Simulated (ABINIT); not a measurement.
# Beyond one shot: KF (Carobbiite), part 3 of 4

Wanted: G0W0 and self-consistent gaps of KF (Carobbiite), with the cost of the cycles.

ABINIT 10.8.3; LDA and many-body steps on it, plane waves. Known limits of the many-body steps: not at the basis limit; coarse k mesh.

So far. Step 11 (Self-consistent COHSEX, cycle 3): Against the cycle before, the gap moves by +0.163 eV.

## (14) Self-consistent COHSEX, cycle 4

This step: self-consistent COHSEX on LDA, plane waves, norm-conserving pseudopotentials.

Input file run.abi:

```
acell 3*1.0 Angstrom
rprim 
  -0.000000000000 2.671850000000 2.671850000000
  2.671850000000 -0.000000000000 2.671850000000
  2.671850000000 2.671850000000 0.000000000000
ntypat 2
znucl 19 9
natom 2
typat 1 2
xred 
  0.000000000000 0.000000000000 0.000000000000
  0.500000000000 0.500000000000 0.500000000000
pp_dirpath "pseudos"
pseudos "K.upf, F.upf"
ecut 36
ngkpt 4 4 4
nshiftk 1
shiftk 0 0 0
kptopt 1
chksymbreak 0
istwfk *1
occopt 1
irdwfk 1
optdriver 4
nband 29
gwcalctyp 27
ecutsigx 36
symsigma 0
nkptgw 8
kptgw 
  0.0000000000 0.0000000000 0.0000000000
  0.2500000000 0.0000000000 0.0000000000
  0.5000000000 0.0000000000 0.0000000000
  0.2500000000 0.2500000000 0.0000000000
  0.5000000000 0.2500000000 0.0000000000
  -0.2500000000 0.2500000000 0.0000000000
  0.5000000000 0.5000000000 0.0000000000
  -0.2500000000 0.5000000000 0.2500000000
bdgw 
  1 14
  1 14
  1 14
  1 14
  1 14
  1 14
  1 14
  1 14
ecuteps 3.2
irdscr 1
irdqps 1
rhoqpmix 0.3
indata_prefix "in"
outdata_prefix "out"
tmpdata_prefix "tmp"
```

Started as:

```console
$ OMP_NUM_THREADS=1 mpirun -n 4 abinit run.abi > log
```

Log:

```text
.Version 10.8.3 of ABINIT. v10.8.2 released Aug 2026.

 Symmetries : space group Fm -3 m (#225); Bravais cF (face-center cubic)
[... echo of the input left out ...]
== DATASET  1 ==================================================================
-   mpi_nproc: 4, omp_nthreads: 1 (-1 if OMP is not activated)

--- !DatasetInfo
iteration_state: {dtset: 1, }
dimensions: {natom: 2, nkpt: 8, mband: 29, nsppol: 1, nspinor: 1, nspden: 1, mpw: 2685, }
cutoff_energies: {ecut:  36.0, pawecutdg:  -1.0, }
[...]
.  kptgw no:  3; Maximum DeltaE = (   0.154   0.000) for band index:  2
[...]
.  kptgw no:  7; Maximum DeltaE = (   0.155   0.000) for band index:  2
.  kptgw no:  8; Maximum DeltaE = (   0.155  -0.000) for band index:  2

== END DATASET(S) ==============================================================
================================================================================

 -outvars: echo values of variables after computation  --------
           etotal      0.0000000000E+00
            nband          29
             nkpt           8
          spgroup         225
 [... the other variables as echoed above ...]

 Calculation completed.
```

It took 22 s on 4 MPI ranks of Arm Neoverse V1, shared host; peak memory 1 GiB.

This step gave:

| Quantity | Value |
| --- | --- |
| quasiparticle gap on the mesh | 12.44 eV |
| gap of the density functional on the mesh | 5.822 eV |
| k of the valence top | 0, 0, 0 |
| k of the conduction bottom | 0, 0, 0 |
| least direct quasiparticle gap on the computed points | 12.44 eV |

Against the cycle before, the gap moves by −0.119 eV.

## (15) Screening, 4×4×4 mesh, 29 bands, screening to 87.1 eV

This step: RPA screening on LDA, plane waves, norm-conserving pseudopotentials.

Input file run.abi:

```
acell 3*1.0 Angstrom
rprim 
  -0.000000000000 2.671850000000 2.671850000000
  2.671850000000 -0.000000000000 2.671850000000
  2.671850000000 2.671850000000 0.000000000000
ntypat 2
znucl 19 9
natom 2
typat 1 2
xred 
  0.000000000000 0.000000000000 0.000000000000
  0.500000000000 0.500000000000 0.500000000000
pp_dirpath "pseudos"
pseudos "K.upf, F.upf"
ecut 36
ngkpt 4 4 4
nshiftk 1
shiftk 0 0 0
kptopt 1
chksymbreak 0
istwfk *1
occopt 1
irdwfk 1
optdriver 3
nband 29
ecuteps 3.2
inclvkb 2
awtr 1
symchi 1
gwcalctyp 27
nfreqre 1
nfreqim 0
mbpt_sciss 7.015 eV
nqptdm 1
qptdm 
  0 0 0
indata_prefix "in"
outdata_prefix "out"
tmpdata_prefix "tmp"
```

Log:

```text
.Version 10.8.3 of ABINIT. v10.8.2 released Aug 2026.

 Symmetries : space group Fm -3 m (#225); Bravais cF (face-center cubic)
[... echo of the input left out ...]
== DATASET  1 ==================================================================
-   mpi_nproc: 4, omp_nthreads: 1 (-1 if OMP is not activated)

--- !DatasetInfo
iteration_state: {dtset: 1, }
dimensions: {natom: 2, nkpt: 8, mband: 29, nsppol: 1, nspinor: 1, nspden: 1, mpw: 2685, }
cutoff_energies: {ecut:  36.0, pawecutdg:  -1.0, }
[...]
[... chi0 elements left out ...]
 For q-point:  0.000010 0.000020 0.000030
  dielectric constant =   1.6449
  dielectric constant without local fields =   1.7595

  Average fulfillment of the sum rule on Im[epsilon] for q-point    1 :     40.54  [%]
[... wings left out ...]
== END DATASET(S) ==============================================================
================================================================================

 -outvars: echo values of variables after computation  --------
           etotal      0.0000000000E+00
            nband          29
             nkpt           8
          spgroup         225
 [... the other variables as echoed above ...]

 Calculation completed.
```

Elapsed: 2.6 s, on 4 MPI ranks; peak memory 0.12 GiB; 10 s of CPU time.

Numbers from this step:

```yaml
eps_infinity_with_local_fields_on_this_mesh_along_the_program_s_q_direction: 1.645
the_same_without_local_fields: 1.760
plasma_frequency: 24.05 eV
plane_waves_in_the_screening_matrix: 65
```

This screening uses the functional's bands under a rigid shift, the mean opening of the cycle before.

## (16) Screening, 4×4×4 mesh, 29 bands, screening to 87.1 eV

This step: RPA screening on LDA from quasiparticle energies and orbitals, plane waves, norm-conserving pseudopotentials.

Changes to run.abi since step 15:

```diff
@@ -32,6 +32,12 @@
 nfreqim 0
-mbpt_sciss 7.015 eV
-nqptdm 1
+irdqps 1
+nqptdm 7
 qptdm 
-  0 0 0
+  0.2500000000 0.0000000000 0.0000000000
+  0.5000000000 0.0000000000 0.0000000000
+  0.2500000000 0.2500000000 0.0000000000
+  0.5000000000 0.2500000000 0.0000000000
+  -0.2500000000 0.2500000000 0.0000000000
+  0.5000000000 0.5000000000 0.0000000000
+  -0.2500000000 0.5000000000 0.2500000000
 indata_prefix "in"
```

Input file mrgscr.stdin:

```
2
merged
q0_SCR
out_SCR
1
```

Started as:

```console
$ OMP_NUM_THREADS=1 mpirun -n 4 abinit run.abi > log; mrgscr < mrgscr.stdin
```

Log:

```text
.Version 10.8.3 of ABINIT. v10.8.2 released Aug 2026.

 Symmetries : space group Fm -3 m (#225); Bravais cF (face-center cubic)
[... echo of the input left out ...]
== DATASET  1 ==================================================================
-   mpi_nproc: 4, omp_nthreads: 1 (-1 if OMP is not activated)

--- !DatasetInfo
iteration_state: {dtset: 1, }
dimensions: {natom: 2, nkpt: 8, mband: 29, nsppol: 1, nspinor: 1, nspden: 1, mpw: 2685, }
cutoff_energies: {ecut:  36.0, pawecutdg:  -1.0, }
[...]
q-point number  1        q = ( 0.250000, 0.000000, 0.000000) [r.l.u.]
--------------------------------------------------------------------------------
[... chi0 elements left out ...]
  Average fulfillment of the sum rule on Im[epsilon] for q-point    2 :     66.76  [%]

--------------------------------------------------------------------------------
  q-point number  2        q = ( 0.500000, 0.000000, 0.000000) [r.l.u.]
--------------------------------------------------------------------------------
[... chi0 elements left out ...]
  Average fulfillment of the sum rule on Im[epsilon] for q-point    3 :     56.28  [%]

 [... 5 further q-points ...]
```

Elapsed: 3.7 s, on 4 MPI ranks; peak memory 0.44 GiB; 14 s of CPU time.

This step gave:

```yaml
plasma_frequency: 24.05 eV
plane_waves_in_the_screening_matrix: 65
```

This screening reads the quasiparticle levels of the cycle before.

## (17) Self-consistent COHSEX, cycle 5

This step: self-consistent COHSEX on LDA, plane waves, norm-conserving pseudopotentials.

Changes to run.abi since step 16:

```diff
@@ -23,14 +23,10 @@
 irdwfk 1
-optdriver 3
+optdriver 4
 nband 29
-ecuteps 3.2
-inclvkb 2
-awtr 1
-symchi 1
 gwcalctyp 27
-nfreqre 1
-nfreqim 0
-irdqps 1
-nqptdm 7
-qptdm 
+ecutsigx 36
+symsigma 0
+nkptgw 8
+kptgw 
+  0.0000000000 0.0000000000 0.0000000000
   0.2500000000 0.0000000000 0.0000000000
@@ -42,2 +38,15 @@
   -0.2500000000 0.5000000000 0.2500000000
+bdgw 
+  1 14
+  1 14
+  1 14
+  1 14
+  1 14
+  1 14
+  1 14
+  1 14
+ecuteps 3.2
+irdscr 1
+irdqps 1
+rhoqpmix 0.3
 indata_prefix "in"
```

Started as:

```console
$ OMP_NUM_THREADS=1 mpirun -n 4 abinit run.abi > log
```

Log:

```text
.Version 10.8.3 of ABINIT. v10.8.2 released Aug 2026.

 Symmetries : space group Fm -3 m (#225); Bravais cF (face-center cubic)
[... echo of the input left out ...]
== DATASET  1 ==================================================================
-   mpi_nproc: 4, omp_nthreads: 1 (-1 if OMP is not activated)

--- !DatasetInfo
iteration_state: {dtset: 1, }
dimensions: {natom: 2, nkpt: 8, mband: 29, nsppol: 1, nspinor: 1, nspden: 1, mpw: 2685, }
cutoff_energies: {ecut:  36.0, pawecutdg:  -1.0, }
[...]
.  kptgw no:  3; Maximum DeltaE = (   0.155  -0.000) for band index:  2
[...]
.  kptgw no:  7; Maximum DeltaE = (   0.157   0.000) for band index:  2
.  kptgw no:  8; Maximum DeltaE = (   0.157   0.000) for band index:  2

== END DATASET(S) ==============================================================
================================================================================

 -outvars: echo values of variables after computation  --------
           etotal      0.0000000000E+00
            nband          29
             nkpt           8
          spgroup         225
 [... the other variables as echoed above ...]

 Calculation completed.
```

Wall time 22 s (4 MPI ranks); peak memory 1 GiB.

Numbers from this step:

```yaml
quasiparticle_gap_on_the_mesh: 12.29 eV
gap_of_the_density_functional_on_the_mesh: 5.822 eV
k_of_the_valence_top: 0, 0, 0
k_of_the_conduction_bottom: 0, 0, 0
least_direct_quasiparticle_gap_on_the_computed_points: 12.29 eV
```

Against the cycle before, the gap moves by −0.150 eV.

## (18) Screening, 4×4×4 mesh, 29 bands, screening to 87.1 eV

This step: RPA screening on LDA, plane waves, norm-conserving pseudopotentials.

Input file run.abi:

```
acell 3*1.0 Angstrom
rprim 
  -0.000000000000 2.671850000000 2.671850000000
  2.671850000000 -0.000000000000 2.671850000000
  2.671850000000 2.671850000000 0.000000000000
ntypat 2
znucl 19 9
natom 2
typat 1 2
xred 
  0.000000000000 0.000000000000 0.000000000000
  0.500000000000 0.500000000000 0.500000000000
pp_dirpath "pseudos"
pseudos "K.upf, F.upf"
ecut 36
ngkpt 4 4 4
nshiftk 1
shiftk 0 0 0
kptopt 1
chksymbreak 0
istwfk *1
occopt 1
irdwfk 1
optdriver 3
nband 29
ecuteps 3.2
inclvkb 2
awtr 1
symchi 1
gwcalctyp 27
nfreqre 1
nfreqim 0
mbpt_sciss 6.877 eV
nqptdm 1
qptdm 
  0 0 0
indata_prefix "in"
outdata_prefix "out"
tmpdata_prefix "tmp"
```

Log:

```text
.Version 10.8.3 of ABINIT. v10.8.2 released Aug 2026.

 Symmetries : space group Fm -3 m (#225); Bravais cF (face-center cubic)
[... echo of the input left out ...]
== DATASET  1 ==================================================================
-   mpi_nproc: 4, omp_nthreads: 1 (-1 if OMP is not activated)

--- !DatasetInfo
iteration_state: {dtset: 1, }
dimensions: {natom: 2, nkpt: 8, mband: 29, nsppol: 1, nspinor: 1, nspden: 1, mpw: 2685, }
cutoff_energies: {ecut:  36.0, pawecutdg:  -1.0, }
[...]
[... chi0 elements left out ...]
 For q-point:  0.000010 0.000020 0.000030
  dielectric constant =   1.6487
  dielectric constant without local fields =   1.7643

  Average fulfillment of the sum rule on Im[epsilon] for q-point    1 :     40.37  [%]
[... wings left out ...]
== END DATASET(S) ==============================================================
================================================================================

 -outvars: echo values of variables after computation  --------
           etotal      0.0000000000E+00
            nband          29
             nkpt           8
          spgroup         225
 [... the other variables as echoed above ...]

 Calculation completed.
```

It took 2.6 s on 4 MPI ranks; peak memory 0.12 GiB.

This step gave:

| Quantity | Value |
| --- | --- |
| ε∞ with local fields, on this mesh, along the program's q direction | 1.649 |
| the same without local fields | 1.764 |
| plasma frequency | 24.05 eV |
| plane waves in the screening matrix | 65 |

This screening uses the functional's bands under a rigid shift, the mean opening of the cycle before.

## (19) Screening, 4×4×4 mesh, 29 bands, screening to 87.1 eV

This step: RPA screening on LDA from quasiparticle energies and orbitals, plane waves, norm-conserving pseudopotentials.

Changes to run.abi since step 18:

```diff
@@ -32,6 +32,12 @@
 nfreqim 0
-mbpt_sciss 6.877 eV
-nqptdm 1
+irdqps 1
+nqptdm 7
 qptdm 
-  0 0 0
+  0.2500000000 0.0000000000 0.0000000000
+  0.5000000000 0.0000000000 0.0000000000
+  0.2500000000 0.2500000000 0.0000000000
+  0.5000000000 0.2500000000 0.0000000000
+  -0.2500000000 0.2500000000 0.0000000000
+  0.5000000000 0.5000000000 0.0000000000
+  -0.2500000000 0.5000000000 0.2500000000
 indata_prefix "in"
```

mrgscr.stdin is that of step 16.

Started as:

```console
$ OMP_NUM_THREADS=1 mpirun -n 4 abinit run.abi > log; mrgscr < mrgscr.stdin
```

Log:

```text
.Version 10.8.3 of ABINIT. v10.8.2 released Aug 2026.

 Symmetries : space group Fm -3 m (#225); Bravais cF (face-center cubic)
[... echo of the input left out ...]
== DATASET  1 ==================================================================
-   mpi_nproc: 4, omp_nthreads: 1 (-1 if OMP is not activated)

--- !DatasetInfo
iteration_state: {dtset: 1, }
dimensions: {natom: 2, nkpt: 8, mband: 29, nsppol: 1, nspinor: 1, nspden: 1, mpw: 2685, }
cutoff_energies: {ecut:  36.0, pawecutdg:  -1.0, }
[...]
q-point number  1        q = ( 0.250000, 0.000000, 0.000000) [r.l.u.]
--------------------------------------------------------------------------------
[... chi0 elements left out ...]
  Average fulfillment of the sum rule on Im[epsilon] for q-point    2 :     66.81  [%]

--------------------------------------------------------------------------------
  q-point number  2        q = ( 0.500000, 0.000000, 0.000000) [r.l.u.]
--------------------------------------------------------------------------------
[... chi0 elements left out ...]
  Average fulfillment of the sum rule on Im[epsilon] for q-point    3 :     56.33  [%]

 [... 5 further q-points ...]
```

Wall time 3.7 s (4 MPI ranks); peak memory 0.44 GiB; 15 s of CPU time.

Numbers from this step:

```yaml
plasma_frequency: 24.05 eV
plane_waves_in_the_screening_matrix: 65
```

This screening reads the quasiparticle levels of the cycle before.

## (20) Self-consistent COHSEX, cycle 6

This step: self-consistent COHSEX on LDA, plane waves, norm-conserving pseudopotentials.

Changes to run.abi since step 19:

```diff
@@ -23,14 +23,10 @@
 irdwfk 1
-optdriver 3
+optdriver 4
 nband 29
-ecuteps 3.2
-inclvkb 2
-awtr 1
-symchi 1
 gwcalctyp 27
-nfreqre 1
-nfreqim 0
-irdqps 1
-nqptdm 7
-qptdm 
+ecutsigx 36
+symsigma 0
+nkptgw 8
+kptgw 
+  0.0000000000 0.0000000000 0.0000000000
   0.2500000000 0.0000000000 0.0000000000
@@ -42,2 +38,15 @@
   -0.2500000000 0.5000000000 0.2500000000
+bdgw 
+  1 14
+  1 14
+  1 14
+  1 14
+  1 14
+  1 14
+  1 14
+  1 14
+ecuteps 3.2
+irdscr 1
+irdqps 1
+rhoqpmix 0.3
 indata_prefix "in"
```

Started as:

```console
$ OMP_NUM_THREADS=1 mpirun -n 4 abinit run.abi > log
```

Log:

```text
.Version 10.8.3 of ABINIT. v10.8.2 released Aug 2026.

 Symmetries : space group Fm -3 m (#225); Bravais cF (face-center cubic)
[... echo of the input left out ...]
== DATASET  1 ==================================================================
-   mpi_nproc: 4, omp_nthreads: 1 (-1 if OMP is not activated)

--- !DatasetInfo
iteration_state: {dtset: 1, }
dimensions: {natom: 2, nkpt: 8, mband: 29, nsppol: 1, nspinor: 1, nspden: 1, mpw: 2685, }
cutoff_energies: {ecut:  36.0, pawecutdg:  -1.0, }
[...]
.  kptgw no:  3; Maximum DeltaE = (   0.097   0.000) for band index:  2
[...]
.  kptgw no:  7; Maximum DeltaE = (   0.098   0.000) for band index:  2
.  kptgw no:  8; Maximum DeltaE = (   0.097  -0.000) for band index:  2

== END DATASET(S) ==============================================================
================================================================================

 -outvars: echo values of variables after computation  --------
           etotal      0.0000000000E+00
            nband          29
             nkpt           8
          spgroup         225
 [... the other variables as echoed above ...]

 Calculation completed.
```

Elapsed: 22 s, on 4 MPI ranks; peak memory 1 GiB; 88 s of CPU time.

Numbers from this step:

```yaml
quasiparticle_gap_on_the_mesh: 12.18 eV
gap_of_the_density_functional_on_the_mesh: 5.822 eV
k_of_the_valence_top: 0, 0, 0
k_of_the_conduction_bottom: 0, 0, 0
least_direct_quasiparticle_gap_on_the_computed_points: 12.18 eV
```

Against the cycle before, the gap moves by −0.101 eV.

## (21) Screening, 4×4×4 mesh, 29 bands, screening to 87.1 eV

This step: RPA screening on LDA, plane waves, norm-conserving pseudopotentials.

Input file run.abi:

```
acell 3*1.0 Angstrom
rprim 
  -0.000000000000 2.671850000000 2.671850000000
  2.671850000000 -0.000000000000 2.671850000000
  2.671850000000 2.671850000000 0.000000000000
ntypat 2
znucl 19 9
natom 2
typat 1 2
xred 
  0.000000000000 0.000000000000 0.000000000000
  0.500000000000 0.500000000000 0.500000000000
pp_dirpath "pseudos"
pseudos "K.upf, F.upf"
ecut 36
ngkpt 4 4 4
nshiftk 1
shiftk 0 0 0
kptopt 1
chksymbreak 0
istwfk *1
occopt 1
irdwfk 1
optdriver 3
nband 29
ecuteps 3.2
inclvkb 2
awtr 1
symchi 1
gwcalctyp 27
nfreqre 1
nfreqim 0
mbpt_sciss 6.784 eV
nqptdm 1
qptdm 
  0 0 0
indata_prefix "in"
outdata_prefix "out"
tmpdata_prefix "tmp"
```

Log:

```text
.Version 10.8.3 of ABINIT. v10.8.2 released Aug 2026.

 Symmetries : space group Fm -3 m (#225); Bravais cF (face-center cubic)
[... echo of the input left out ...]
== DATASET  1 ==================================================================
-   mpi_nproc: 4, omp_nthreads: 1 (-1 if OMP is not activated)

--- !DatasetInfo
iteration_state: {dtset: 1, }
dimensions: {natom: 2, nkpt: 8, mband: 29, nsppol: 1, nspinor: 1, nspden: 1, mpw: 2685, }
cutoff_energies: {ecut:  36.0, pawecutdg:  -1.0, }
[...]
[... chi0 elements left out ...]
 For q-point:  0.000010 0.000020 0.000030
  dielectric constant =   1.6513
  dielectric constant without local fields =   1.7675

  Average fulfillment of the sum rule on Im[epsilon] for q-point    1 :     40.26  [%]
[... wings left out ...]
== END DATASET(S) ==============================================================
================================================================================

 -outvars: echo values of variables after computation  --------
           etotal      0.0000000000E+00
            nband          29
             nkpt           8
          spgroup         225
 [... the other variables as echoed above ...]

 Calculation completed.
```

Run time: 2.6 s. Hardware: 4 MPI ranks; peak memory 0.12 GiB; 10 s of CPU time.

This step gave:

* ε∞ with local fields, on this mesh, along the program's q direction: 1.651
* the same without local fields: 1.768
* plasma frequency: 24.05 eV
* plane waves in the screening matrix: 65

This screening uses the functional's bands under a rigid shift, the mean opening of the cycle before.

## (22) Screening, 4×4×4 mesh, 29 bands, screening to 87.1 eV

This step: RPA screening on LDA from quasiparticle energies and orbitals, plane waves, norm-conserving pseudopotentials.

Changes to run.abi since step 21:

```diff
@@ -32,6 +32,12 @@
 nfreqim 0
-mbpt_sciss 6.784 eV
-nqptdm 1
+irdqps 1
+nqptdm 7
 qptdm 
-  0 0 0
+  0.2500000000 0.0000000000 0.0000000000
+  0.5000000000 0.0000000000 0.0000000000
+  0.2500000000 0.2500000000 0.0000000000
+  0.5000000000 0.2500000000 0.0000000000
+  -0.2500000000 0.2500000000 0.0000000000
+  0.5000000000 0.5000000000 0.0000000000
+  -0.2500000000 0.5000000000 0.2500000000
 indata_prefix "in"
```

mrgscr.stdin is that of step 19.

Started as:

```console
$ OMP_NUM_THREADS=1 mpirun -n 4 abinit run.abi > log; mrgscr < mrgscr.stdin
```

Log:

```text
.Version 10.8.3 of ABINIT. v10.8.2 released Aug 2026.

 Symmetries : space group Fm -3 m (#225); Bravais cF (face-center cubic)
[... echo of the input left out ...]
== DATASET  1 ==================================================================
-   mpi_nproc: 4, omp_nthreads: 1 (-1 if OMP is not activated)

--- !DatasetInfo
iteration_state: {dtset: 1, }
dimensions: {natom: 2, nkpt: 8, mband: 29, nsppol: 1, nspinor: 1, nspden: 1, mpw: 2685, }
cutoff_energies: {ecut:  36.0, pawecutdg:  -1.0, }
[...]
q-point number  1        q = ( 0.250000, 0.000000, 0.000000) [r.l.u.]
--------------------------------------------------------------------------------
[... chi0 elements left out ...]
  Average fulfillment of the sum rule on Im[epsilon] for q-point    2 :     66.84  [%]

--------------------------------------------------------------------------------
  q-point number  2        q = ( 0.500000, 0.000000, 0.000000) [r.l.u.]
--------------------------------------------------------------------------------
[... chi0 elements left out ...]
  Average fulfillment of the sum rule on Im[epsilon] for q-point    3 :     56.35  [%]

 [... 5 further q-points ...]
```

The job ended after 3.6 s (4 MPI ranks; peak memory 0.44 GiB; 14 s of CPU time).

Numbers from this step:

```yaml
plasma_frequency: 24.05 eV
plane_waves_in_the_screening_matrix: 65
```

This screening reads the quasiparticle levels of the cycle before.

(Part 3 of 4 ends here.)

[Paths, hosts, dates, memory and timing lines, banners, echoed tables and standing remarks are left out of the program output.]

[Logs are printed without paths, hosts, clocks, repeated set-up lines and the standing remarks that a program may print on its own settings, such as how far it seeks lower states.]

[Runs of the session that timed out or met a known fault of the program may be left out.]

[Hosts, paths, dates, database ids (printed as entryN), source tags and the programs' standing remarks are cut or masked in the printed files.]

[G0W0 gaps are taken among the corrected bands and points alone; a level outside them can change the order at an edge.]

[Where the unnamed code stands beside ABINIT at settings called matched, ABINIT's density can come from a denser mesh and the files from another edition; pairs whose starting gaps differed by over 0.03 eV were left out, so agreement reads better than it is.]
